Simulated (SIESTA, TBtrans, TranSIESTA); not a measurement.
# Green-function transport: Ag(111) with the stacking steps - + -, part 5 of 5

A study of how the conductance of Ag(111) with the stacking steps - + - changes with the level of theory. The current runs along the third cell vector; the first and last atoms are layers of the leads.

SIESTA 5.4.2, TranSIESTA 5.4.2 and TBtrans 5.4.2; PBE, numerical atomic orbitals (DZP), PseudoDojo norm-conserving files converted to PSML; other levels are named step by step (the session's first sound run).

So far, transmission at the Fermi level: step 4 (transmission at zero bias, case PBE, DZP) 0.784; step 6 (case periodic cell) 0.779; step 8 (case energy shift 0.02 Ry) 0.781; step 10 (case basis SZP) 0.802; step 12 (case basis SZ) 0.797.

**16. T(E) at 0 V, case period 7.9068 Å**

This step: PBE, numerical atomic orbitals (DZP), PseudoDojo norm-conserving files converted to PSML; open system by non-equilibrium Green functions (TBtrans 5.4.2).

TBT.fdf reads:

```
TS.Voltage 0 eV
%block TBT.k
  18 0 0 0.0
  0 18 0 0.0
  0 0 1 0.0
%endblock TBT.k
%block TBT.Contour.line
  from -1.02 eV to 1.02 eV
  delta 0.04 eV
  method mid-rule
%endblock TBT.Contour.line
TBT.T.Bulk true
TBT.DOS.Gf true
TBT.T.Eig 0
TBT.Elecs.Eta 0.0001 eV
%include DEV.fdf
```

Started as:

```sh
$ OMP_NUM_THREADS=1 mpirun -n 4 tbtrans TBT.fdf > dzp.v0.tbt0.out
```

The log of the run:

```text
[set-up: chosen lines alone; mixer, timer, moment and ruler lines and repeats of a warning are left out throughout]
                           *  WELCOME TO TBtrans  *
reinit: Reading from file TBT.fdf
reinit: System Label: DEV
tbt: Number of transport k-points = 164
tbt: Electronic temperature (reference)             =  300.0000 K
tbt: No applied bias
tbt:           >> Electrodes <<
tbt: >> Left
tbt:   Chemical shift                               =    0.000000 eV
tbt:   Electronic temperature                       =  300.000000 K
tbt:   Electrode self-energy imaginary Eta          =  0.1000E-03 eV
tbt: >> Right
tbt:   Chemical shift                               =    0.000000 eV
tbt:   Electronic temperature                       =  300.000000 K
tbt:   Electrode self-energy imaginary Eta          =  0.1000E-03 eV
ts:              >> TBtrans contour <<
 Left principal cell is perfect!
 Right principal cell is perfect!
Region (10): [A]-device
  [ 4 -- 13 ]
  [ 1 -- 3 ]
  [ 4 -- 6 ]
  [ 14 -- 16 ]
  [ 11 -- 13 ]
Region (6): [TRI] device region
tbt: [memory] sum of electrode and sparse: 5.102 MB
tbt: Estimated file size of DEV.TBT.nc: 9.805 MB
[...]
Currents (ensure entire Fermi function window):
Left -> Right, V [V] / I [A]:  0.00000     V /  0.00000     A
Left -> Right, V [V] / P [W]:  0.00000     V /  0.00000     W
```

Wall time 39 s (4 MPI ranks of Arm Neoverse V2, shared host); peak memory 0.22 GiB.

The run finished; it serves as a test, and its numbers are not taken as the result.

The two runs compared:

| quantity | this run | sound run | difference |
| --- | --- | --- | --- |
| transmission at the Fermi level | 0.45091 | 0.78393 | -0.333 |
| open channels of the lead | 0.57382 | 0.80534 | -0.232 |
| conductance (G₀) | 0.46140 | 0.78832 | -0.327 |
| conductance per area (S/m²) | 4.794e14 | 8.190e14 | -3.4e14 |

One result that differs is the transmission at the Fermi level, 0.451 against 0.784.

**17. Results**

```
conductance, PBE, DZP             : 0.788 G₀
conductance, periodic cell        : 0.784 G₀
conductance, energy shift 0.02 Ry : 0.782 G₀
conductance, basis SZP            : 0.795 G₀
conductance, basis SZ             : 0.796 G₀
```

In words: The conductance is 0.788 G0 by PBE, DZP and spans 0.782 (energy shift 0.02 Ry) to 0.796 G0 (basis SZ) over the 5 levels of the ladder counted here; side tests aren't counted. So the choice moves it by 1.8 %; the share of each level's own lead channels that is reflected runs from 0.15 to 3.4 %. In the case PBE, DZP the junction passes 97 % of what the lead's channels allow, close to ballistic. Among rungs that give a conductance the cost spans 2.1 to 13 core-minutes on shared hosts, where costs within about 30 % count as alike and the number of cycles enters too; among the ladder's rungs the cheapest within 10 % of the conductance by PBE, DZP is basis SZ, a match at the Fermi level that need not hold over the whole curve. The geometry stands as built, unrelaxed. The transverse mesh and the energy step were not refined, so the conductance is not shown to be converged. TranSIESTA warns that the electrodes have fewer than the 20 k-points along the current that it recommends. Of the session's 19 records, 4 are not shown: repeated electrode runs and relaxations, cycles of the same form as earlier ones, some side tests of settings, or summaries that rest on unsound runs.

[Logs are printed without paths, hosts, clocks, repeated set-up lines and the standing remarks that a program may print on its own settings, such as how far it seeks lower states.]

[Hosts, paths, dates, database ids (printed as entryN), source tags and the programs' standing remarks are cut or masked in the printed files.]

[The hand estimate by Mott's formula is printed only where it lies within 25 % of the full integral.]
